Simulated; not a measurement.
# Simulated STM of Cr monolayer on Mo(100), started ferromagnetic, part 4 of 4

Aim: Tersoff-Hamann images and vacuum spectra of Cr monolayer on Mo(100), started ferromagnetic.

Plane-wave DFT, PBE, built-in PAW (the session's first sound run).

So far, work function, upper face (eV): step 2 (relaxing the slab, PBE) 3.93; step 3 (images and spectra, PBE) 3.93; step 4 (another functional: hamiltonian.xc = "r2scan") 4.00.

### Step 5. Another functional: hamiltonian.xc = "rpbe"

This step: plane-wave DFT, RPBE, built-in PAW; Tersoff-Hamann images, but for the change named below.

The geometry is kept and the functional is RPBE; other changes against the main runs: but for the change named below files.

The input, input.yaml:

```yaml
crystal:
  lattice:
    - [4.4547727215, 0.0, 0.0]
    - [0.0, 4.4547727215, 0.0]
    - [0.0, 0.0, 24.7829545455]
  atoms:
    - { symbol: Mo, position: [0.0, 0.5, 0.3429776698] }
    - { symbol: Mo, position: [0.5, 0.0, 0.3429776698] }
    - { symbol: Mo, position: [0.0, 0.0, 0.4065294145] }
    - { symbol: Mo, position: [0.5, 0.5, 0.4065294145] }
    - { symbol: Mo, position: [0.0, 0.5, 0.46991321] }
    - { symbol: Mo, position: [0.5, 0.0, 0.46991321] }
    - { symbol: Mo, position: [0.0, 0.0, 0.5334355343] }
    - { symbol: Mo, position: [0.5, 0.5, 0.5334355343] }
    - { symbol: Mo, position: [0.0, 0.5, 0.5982912109] }
    - { symbol: Mo, position: [0.5, 0.0, 0.5982912109] }
    - { symbol: Cr, position: [0.0, 0.0, 0.652089763], spin: 3.0 }
    - { symbol: Cr, position: [0.5, 0.5, 0.652089763], spin: 3.0 }
magnetization:
  spin_polarized: true
kpoints:
  mp_grid: { grid: [14, 14, 1] }
hamiltonian:
  xc: rpbe
scf:
  occupations: { method: fermi_dirac, width: 0.05 }
  convergence: { dr2_threshold: 1.0e-09 }
  n_extra_bands: 25
efield:
  axis: 3
  dipole_correction: true
  ramp_position: 0.97
  ramp_width: 0.06
output:
  band_densities: [{ e_range: [-0.4, 0] }, { e_range: [0, 0.4] }]
  write_potential: true
  write_density: true
  volumetric_format: npy
```

Command:

```sh
dft run input.yaml --threads 4 --pin off --max-ram 12288MiB --backend cpu --events-out ev --progress --plain --runs-dir out
```

Numbers of over 12 decimals in the logs are rounded to 6 here.

The log of the run:

```text
[...]
Crystal: 12 atoms, lattice volume = 491.818 Å³
Basis set: ecut = 420 eV, 9675 PW (Γ)
Bands: 109, of which v1, the nominal top of the filled ones, is band 84 counted from 1 (83 counted from 0)
Symmetry: 16 space group operations
k-points: 36 of 196
[...]
Starting moments: Σ|m| = 6 μB on 2 of 12 sites
[...]
SCF iter   1: F=—  HF=-56397.498720 eV  |F-HF|=—  |Δ(HF+E_count)|=         —  Δρ=5.11e-2 (↑5.11e-2 ↓3.27e-2)  dr2=1.14e2  dr2_m=1.32e0  M=2.787 μB ∫|m|=5.260 μB  β_m=0.56  ethr=3.10e-3  p=-0.000 e·Å  D=-5.19e-7 V/Å  ΔV_dip=0.00 eV  dr2_dipole=7.80e0  V_vac-E_F(+/−)=6.07/6.07 eV  ⟨swp⟩=9.4  Hψ=38555  notcnv=0  defer=7
[...]
SCF iter  17: F=-56387.341899 eV  HF=-56387.341899 eV  |F-HF|=2.26e-10  |Δ(HF+E_count)|=  3.71e-10  Δρ=1.76e-7 (↑1.76e-7 ↓1.76e-7)  dr2=9.78e-10  dr2_m=5.44e-12  M=3.765 μB ∫|m|=8.718 μB  ethr=1.00e-12  p=-0.007 e·Å  D=-2.64e-3 V/Å  ΔV_dip=0.07 eV  dr2_dipole=1.48e-10  V_vac-E_F(+/−)=3.81/3.74 eV  ⟨swp⟩=10.5  Hψ=35945  notcnv=0
SCF 1 converged in 17 iterations: F = -56387.341899 eV  dr2 = 9.78e-10
[...]
SCF converged after 17 iterations
Magnetization: 3.7648 μB (85.8824 up, 82.1176 down)
Absolute magnetization: 8.7190 μB (∫|ρ↑−ρ↓|, with the PAW one-centre terms)
[...]
Per-site moments (μB) at R_I (Å): [(-0.290654, 1.125292), (-0.290654, 1.125292), (0.086564, 1.124301), (0.086564, 1.124301), (-0.082220, 1.124301), (-0.082220, 1.124301), (0.146448, 1.125118), (0.146448, 1.125118), (-0.543802, 1.070825), (-0.543802, 1.070825), (2.523238, 1.070825), (2.523238, 1.070825)]
Free energy (F): -56387.341899 eV
[...]
Internal energy: -56387.255311 eV  (E = F + TS)
E sigma→0 (E₀):  -56387.298605 eV
Entropy (-TS):   -0.086588 eV (-7.216 meV/atom)
Fermi energy:    5.313246 eV
Dipole field:    D = -0.002633 V/Å  (p = -0.007156 e·Å, saw-weighted, corrected)
Work function:   Φ+ = 3.8066 eV   Φ− = 3.7414 eV
[...]
--- Band table (eV; the first three rows and the last of 72) ---
  k-point 0 ↑: bands = [... 80 lower, 4.5957, 4.9160, 4.9160, 5.0196, 5.4215, 5.4590, 5.4590, 5.4733, ... 21 higher]
  k-point 1 ↑: bands = [... 80 lower, 4.8008, 4.8286, 4.8360, 5.0407, 5.1150, 5.4157, 5.4602, 5.4854, ... 21 higher]
  k-point 2 ↑: bands = [... 80 lower, 4.7003, 4.7397, 4.9287, 5.0348, 5.0512, 5.1912, 5.5050, 5.5297, ... 21 higher]
  k-point 35 ↓: bands = [... 80 lower, 5.2603, 5.2603, 5.6303, 5.6303, 5.7885, 5.7885, 6.2481, 6.2481, ... 21 higher]
--- Band densities, each state counted as filled ---
  window                                       electrons  max residual (eV)  cut levels
  e_range: [-0.4, 0]                 2.505102 + 2.704082             3.1e-6           0
  e_range: [0, 0.4]                  2.520408 + 1.959184             1.0e-5           0
```

Run time: 2.1 min. Hardware: 4 threads of Intel Xeon 6975P-C (Granite Rapids), shared host; peak memory 4.1 GiB.

Numbers from this step:

| Quantity | Value |
| --- | --- |
| energy at zero smearing | -56387.2986 eV |
| total moment | 3.765 μB |
| work function, upper face | 3.807 eV |
| work function, lower face | 3.741 eV |
| dipole along the normal | -0.007156 e·Å |
| decay constant at -0.4 V | 0.9918 Å⁻¹ |
| decay constant at +0.4 V | 1.085 Å⁻¹ |
| step between the vacuum levels | 0.06525 eV |

Tip height over the top atom over a1 and a2. Constant current at the density 3.653e-04 e/Å^3, sample bias -0.4 V.

Ten even steps from '0' (2.91 Å) to '9' (3.09 Å), each cell a mean:
```
999887654321000000012345678899
998876654321100000112345667889
888776544322111111122344567788
776665443332222222223334456667
555554443333333333333334445555
444443334444455555444443334444
222233334455666666655443333222
111222334566777877766543322211
001112345567888988876554321110
000012345678899999887654321000
000012345678999999987654321000
000012345678899999887654321000
000112345667889998876654321100
111122344567788888776544322111
222223334456667776665443332222
333333334445555555554443333333
555444443334444444443334444455
666655443333222222233334455666
877766543322211111222334566777
988876554321110001112345567888
999887654321000000012345678899
999987654321000000012345678999
```
Columns: a1 from 0 to 0.967; rows upwards: a2 from 0 to 0.967.

Tip height over the top atom over a1 and a2. Constant current at the density 4.828e-04 e/Å^3, sample bias -0.4 V, tip polarisation 0.4 along the up spin.

Ten even steps from '0' (2.88 Å) to '9' (3.11 Å), each cell a mean:
```
999887654321100000112345678899
998877654322110001122345677889
888776554332211111223345567788
777665544333322222333344556677
655555444444444444444444455555
444444444445555555554444444444
333333344556666766665544333333
122223345566778887766554332222
001122345677889998877654322110
000112345678899999887654321100
000012345678999999987654321000
000112345678899999887654321100
001122345677889998877654322110
111223345567788888776554332211
222333344556677777665544333322
444444444455555655555444444444
555554444444444444444444445555
766665544333333333333344556666
887766554332222122223345566778
998877654322110001122345677889
999887654321100000112345678899
999987654321000000012345678999
```
Columns: a1 from 0 to 0.967; rows upwards: a2 from 0 to 0.967.

Tip height over the top atom over a1 and a2. Constant current at the density 3.470e-04 e/Å^3, sample bias +0.4 V.

Ten even steps from '_' (2.88 Å) to '@' (3.12 Å), each cell a mean:
```
@@@@@@%%%%##**++==--::....__________....::--==++**##%%%%@@@@
@@@@%%%%####**++==--::....__________....::--==++**####%%%%@@
%%%%%%####**++====--::::..............::::--====++**####%%%%
####******++++====------::::::::::::::------====++++******##
++++++++++==========--------======--------==========++++++++
========================++++++++++++++======================
--------------====++++******************++++====------------
....::::::----====++****####%%%%%%####****++====----::::::..
____....::::--==++****##%%%%@@@@@@%%%%##****++==--::::....__
______....::--==++**##%%%%@@@@@@@@@@%%%%##**++==--::....____
________..::--==++**##%%@@@@@@@@@@@@@@%%##**++==--::..______
______....::--==++**##%%%%@@@@@@@@@@%%%%##**++==--::....____
______....::--==++**####%%%%@@@@@@%%%%####**++==--::....____
........::::--====++**####%%%%%%%%%%####**++====--::::......
::::::::------====++++******######******++++====------::::::
====--------==========++++++++++++++++++==========--------==
++++++++==============================================++++++
**********++++====--------------------------====++++********
%%%%####****++====----::::::......::::::----====++****####%%
@@@@%%%%##****++==--::::....______....::::--==++****##%%%%@@
@@@@@@%%%%##**++==--::....__________....::--==++**##%%%%@@@@
@@@@@@@@%%##**++==--::..______________..::--==++**##%%@@@@@@
```
Columns: a1 from 0 to 0.967; rows upwards: a2 from 0 to 0.967.

Tip height over the top atom over a1 and a2. Constant current at the density 4.373e-04 e/Å^3, sample bias +0.4 V, tip polarisation 0.4 along the up spin.

Values in Å, 12 rows by 16 columns, each cell a mean:
```
3.13 3.12 3.08 3.04 2.98 2.92 2.88 2.85 2.84 2.86 2.90 2.95 3.01 3.06 3.10 3.13
3.09 3.08 3.05 3.02 2.98 2.94 2.91 2.89 2.89 2.90 2.92 2.96 2.99 3.03 3.07 3.09
3.02 3.01 3.00 2.99 2.98 2.97 2.97 2.97 2.97 2.97 2.97 2.97 2.98 2.99 3.01 3.02
2.94 2.94 2.95 2.96 2.99 3.01 3.03 3.05 3.05 3.04 3.02 3.00 2.97 2.96 2.95 2.94
2.87 2.88 2.91 2.95 3.00 3.05 3.08 3.11 3.11 3.10 3.07 3.03 2.98 2.93 2.89 2.87
2.83 2.85 2.89 2.95 3.01 3.07 3.11 3.13 3.14 3.12 3.09 3.04 2.98 2.92 2.87 2.84
2.84 2.86 2.90 2.95 3.01 3.06 3.10 3.13 3.13 3.12 3.08 3.04 2.98 2.92 2.88 2.85
2.89 2.90 2.92 2.96 2.99 3.03 3.07 3.09 3.09 3.08 3.05 3.02 2.98 2.94 2.91 2.89
2.97 2.97 2.97 2.97 2.98 2.99 3.01 3.02 3.02 3.01 3.00 2.99 2.98 2.97 2.97 2.97
3.05 3.04 3.02 3.00 2.97 2.96 2.95 2.94 2.94 2.94 2.95 2.96 2.99 3.01 3.03 3.05
3.11 3.10 3.07 3.03 2.98 2.93 2.89 2.87 2.87 2.88 2.91 2.95 3.00 3.05 3.08 3.11
3.14 3.12 3.09 3.04 2.98 2.92 2.87 2.84 2.83 2.85 2.89 2.95 3.01 3.07 3.11 3.13
```
Columns: a1 from 0 to 0.967; rows upwards: a2 from 0 to 0.967.

Site moment by atom:

| atom | site moment (μB) |
| --- | --- |
| Mo1 | -0.29 |
| Mo2 | -0.29 |
| Mo3 | 0.09 |
| Mo4 | 0.09 |
| Mo5 | -0.08 |
| Mo6 | -0.08 |
| Mo7 | 0.15 |
| Mo8 | 0.15 |
| Mo9 | -0.54 |
| Mo10 | -0.54 |
| Cr11 | 2.52 |
| Cr12 | 2.52 |

The work function comes to 3.81 eV, -0.12 eV from the first level.

### Step 6. A changed input

This step: plane-wave DFT, PBE, built-in PAW; Tersoff-Hamann images.

A run with a changed input: it repeats the earlier run that gave the images with kpoints.mp_grid.grid from [14, 14, 1] to [4, 4, 1]; its output block differs too.

Changes to input.yaml since step 5:

```diff
@@ -21,5 +21,5 @@
 kpoints:
-  mp_grid: { grid: [14, 14, 1] }
+  mp_grid: { grid: [4, 4, 1] }
 hamiltonian:
-  xc: rpbe
+  xc: pbe
 scf:
```

The log of the run:

```text
[...]
Crystal: 12 atoms, lattice volume = 491.818 Å³
Basis set: ecut = 420 eV, 9675 PW (Γ)
Bands: 109, of which v1, the nominal top of the filled ones, is band 84 counted from 1 (83 counted from 0)
Symmetry: 16 space group operations
k-points: 6 of 16
[...]
Starting moments: Σ|m| = 6 μB on 2 of 12 sites
[...]
SCF iter   1: F=—  HF=-56318.535576 eV  |F-HF|=—  |Δ(HF+E_count)|=         —  Δρ=5.46e-2 (↑5.46e-2 ↓3.33e-2)  dr2=1.22e2  dr2_m=1.92e0  M=2.227 μB ∫|m|=4.810 μB  β_m=0.48  ethr=3.10e-3  p=-0.000 e·Å  D=-5.19e-7 V/Å  ΔV_dip=0.00 eV  dr2_dipole=1.14e1  V_vac-E_F(+/−)=6.16/6.16 eV  ⟨swp⟩=8.9  Hψ=6164  notcnv=0
[...]
SCF iter  18: F=-56307.573532 eV  HF=-56307.573532 eV  |F-HF|=7.79e-10  |Δ(HF+E_count)|=   1.43e-9  Δρ=1.33e-7 (↑1.33e-7 ↓7.45e-8)  dr2=4.34e-10  dr2_m=1.92e-11  M=3.417 μB ∫|m|=8.523 μB  ethr=1.00e-12  p=0.002 e·Å  D=6.52e-4 V/Å  ΔV_dip=-0.02 eV  dr2_dipole=1.36e-10  V_vac-E_F(+/−)=3.94/3.96 eV  ⟨swp⟩=10.4  Hψ=4761  notcnv=0
SCF 1 converged in 18 iterations: F = -56307.573532 eV  dr2 = 4.34e-10
[...]
SCF converged after 18 iterations
Magnetization: 3.4174 μB (85.7087 up, 82.2913 down)
Absolute magnetization: 8.5239 μB (∫|ρ↑−ρ↓|, with the PAW one-centre terms)
[...]
Per-site moments (μB) at R_I (Å): [(-0.349601, 1.125292), (-0.349601, 1.125292), (0.093116, 1.124301), (0.093116, 1.124301), (-0.087038, 1.124301), (-0.087038, 1.124301), (0.146981, 1.125118), (0.146981, 1.125118), (-0.513675, 1.070825), (-0.513675, 1.070825), (2.424370, 1.070825), (2.424370, 1.070825)]
Free energy (F): -56307.573532 eV
[...]
Internal energy: -56307.494133 eV  (E = F + TS)
E sigma→0 (E₀):  -56307.533833 eV
Entropy (-TS):   -0.079399 eV (-6.617 meV/atom)
Fermi energy:    5.158412 eV
Dipole field:    D = 0.000663 V/Å  (p = 0.001801 e·Å, saw-weighted, corrected)
Work function:   Φ+ = 3.9406 eV   Φ− = 3.9570 eV
[...]
--- Band table (eV; the first three rows and the last of 12) ---
  k-point 0 ↑: bands = [... 80 lower, 4.4859, 4.7957, 4.7957, 4.8932, 5.3200, 5.3353, 5.3353, 5.3655, ... 21 higher]
  k-point 1 ↑: bands = [... 80 lower, 4.5626, 4.6119, 4.7630, 4.7714, 4.7978, 4.9275, 5.5111, 5.5256, ... 21 higher]
  k-point 2 ↑: bands = [... 80 lower, 4.0278, 4.0278, 4.3399, 4.3399, 5.1135, 5.1135, 5.1867, 5.1867, ... 21 higher]
  k-point 5 ↓: bands = [... 80 lower, 5.0802, 5.0802, 5.4675, 5.4675, 5.6424, 5.6424, 6.0976, 6.0976, ... 21 higher]
--- Band densities, each state counted as filled ---
  window                                       electrons  max residual (eV)  cut levels
  e_range: [-0.4, 0]                 2.687500 + 3.375000             2.1e-6           0
  e_range: [0, 0.4]                  2.375000 + 1.500000             1.1e-5           0
```

It took 22 s on 4 threads; peak memory 1.7 GiB.

| quantity | this run | earlier run | difference |
| --- | --- | --- | --- |
| work function, upper face (eV) | 3.941 | 3.928 | 0.013 |
| dipole along the normal (e·Å) | 0.001801 | -0.001184 | 0.0030 |
| total moment (μB) | 3.417 | 3.799 | -0.38 |
| decay constant at -0.4 V (Å⁻¹) | 1.049 | 1.026 | 0.023 |
| corrugation at -0.4 V, setpoint from 3 Å (Å) | 0.01896 | 0.1746 | -0.16 |
| corrugation at -0.4 V, setpoint from 3 Å, polarised tip (Å) | 0.09456 | 0.2134 | -0.12 |
| decay constant at +0.4 V (Å⁻¹) | 1.069 | 1.114 | -0.045 |
| corrugation at +0.4 V, setpoint from 3 Å (Å) | 0.2830 | 0.2305 | 0.053 |

What moves beyond 0.01 in its unit (for the dipole 0.5 % and 5e-5 e·Å, for corrugations under 0.1 Å a tenth of their size): dipole along the normal (+0.00298 e·Å), total moment (-0.382 μB), corrugation at -0.4 V, setpoint from 3 Å (-0.156 Å), corrugation at -0.4 V, setpoint from 3 Å, polarised tip (-0.119 Å) and corrugation at +0.4 V, setpoint from 3 Å (+0.0526 Å), among others.

The change shows in the results, which are not taken further.

### Step 7. A changed input

An input spoilt on purpose, to show how the run answers: it repeats the earlier run that gave the images with efield.ramp_width from 0.06 to 0.9, and scf.max_iter set to 50; its output block differs too.

Changes to input.yaml since step 6:

```diff
@@ -21,3 +21,3 @@
 kpoints:
-  mp_grid: { grid: [4, 4, 1] }
+  mp_grid: { grid: [14, 14, 1] }
 hamiltonian:
@@ -28,2 +28,3 @@
   n_extra_bands: 25
+  max_iter: 50
 efield:
@@ -32,3 +33,3 @@
   ramp_position: 0.97
-  ramp_width: 0.06
+  ramp_width: 0.9
 output:
```

The log of the run:

```text
scf.n_extra_bands = 25 over 84 filled bands (N_el = 168.0): the run solves 109 bands
Engine: dft, x86_64-unknown-linux-gnu
Pseudopotentials: kind: paw
Pseudopotential: Mo, paw, valence charge 14, recommended cutoff 420 eV (normal), Mo.paw
Pseudopotential: Cr, paw, valence charge 14, recommended cutoff 420 eV (normal), Cr.paw
Functional definition: PBE
  parameter kappa = 0.804
  parameter beta = 0.066725
  exchange = pbe_x(kappa = kappa, mu = beta*pi^2/3)
  correlation = pbe_c(beta = beta)
Crystal: 12 atoms, lattice volume = 491.818 Å³
Basis set: ecut = 420 eV, 9675 PW (Γ)
Bands: 109, of which v1, the nominal top of the filled ones, is band 84 counted from 1 (83 counted from 0)
Symmetry: 16 space group operations
k-points: 36 of 196
Non-local potential: Mo, projectors of the file, l = 0: 3, l = 1: 2, l = 2: 2, l = 3: 1
Non-local potential: Cr, projectors of the file, l = 0: 3, l = 1: 2, l = 2: 3, l = 3: 1
PAW form: soft (Blöchl's): semilocal exchange-correlation on the pseudo side does not see the compensation charge
PAW one-centre angular grid: Mo, 590 points (default); XC on 64 Gauss nodes
PAW one-centre angular grid: Cr, 590 points (default); XC on 64 Gauss nodes
Initial density: superposition of atomic densities (neutral atoms: chi_scale 0, normalization atom)
Starting moments: Σ|m| = 6 μB on 2 of 12 sites
Initial wavefunctions: pseudopotential atomic-orbital guess
Functional: x = pbe(κ = 0.804, μ = 0.219515), c = pbe(β = 0.066725)
Error: efield: ion 0 (Mo) at fractional coordinate 0.3430 along the field axis lies inside the sawtooth ramp with 2 of the planes that the density is read on at each end, [0.9589, 0.8811] — the ramp must sit in vacuum (an ion there feels the fictitious reversed slope); set or move the ramp (efield.ramp_position / ramp_width) or move the geometry
```

Elapsed: 0.46 s, on 4 threads; peak memory 1.5 GiB.

The program refused the input before any cycle.

The program's message: “Error: efield: ion 0 (Mo) at fractional coordinate 0.3430 along the field axis lies inside the sawtooth ramp with 2 of the planes that the density is read on at each end, [0.9589, 0.8811] — the ramp m …”

The fault put into the input: a ramp so wide that it reaches the atoms.

### Step 8. Results

```
work function                                                          : 3.93 eV
filled states, sample bias -0.05 V, setpoint the mean density at 3 Å   : corrugation 0.19 Å, highest over Cr
filled states, sample bias -0.05 V, setpoint the mean density at 4.5 Å : corrugation 0.051 Å, highest over Cr
filled states, sample bias -0.4 V, setpoint the mean density at 3 Å    : corrugation 0.17 Å, highest over Cr
filled states, sample bias -0.4 V, setpoint the mean density at 4.5 Å  : corrugation 0.039 Å, highest over Cr
filled states, sample bias -1.2 V, setpoint the mean density at 3 Å    : corrugation 0.083 Å, highest over Cr
filled states, sample bias -1.2 V, setpoint the mean density at 4.5 Å  : corrugation 0.016 Å, highest over Cr
empty states, sample bias +0.05 V, setpoint the mean density at 3 Å    : corrugation 0.22 Å, highest over Cr
empty states, sample bias +0.05 V, setpoint the mean density at 4.5 Å  : corrugation 0.063 Å, highest over Cr
empty states, sample bias +0.4 V, setpoint the mean density at 3 Å     : corrugation 0.23 Å, highest over Cr
empty states, sample bias +0.4 V, setpoint the mean density at 4.5 Å   : corrugation 0.078 Å, highest over Cr
empty states, sample bias +1.2 V, setpoint the mean density at 3 Å     : corrugation 0.19 Å, highest over Cr
empty states, sample bias +1.2 V, setpoint the mean density at 4.5 Å   : corrugation 0.040 Å, highest over Cr
```

**Reading.** The bright spots lie over Cr in the filled states and over Cr in the empty states, with corrugations from 0.016 to 0.23 Å. Between 3 and 5 Å the density falls as exp(−2κz) with κ from 0.95 to 1.11 Å⁻¹, so the current drops by a factor of 6.7 to 9.3 per ångström. A spin-polarised tip changes the corrugation; over all biases run the largest change is from 0.23 to 0.31 Å. Windows of 0.1 eV or less hold few states of the mesh, so their images are sensitive to sampling. The Tersoff-Hamann model takes an s-wave tip and leaves out forces between tip and sample. The in-plane cell was held at the value typed in, not relaxed. The magnetic order is the one reached from the typed start; other orders were not compared. Spin-orbit coupling is left out, which matters for the bands of elements this heavy.

[Logs are printed without paths, hosts, clocks, repeated set-up lines and the standing remarks that a program may print on its own settings, such as how far it seeks lower states.]

[Hosts, paths, dates, database ids (printed as entryN), source tags and the programs' standing remarks are cut or masked in the printed files.]
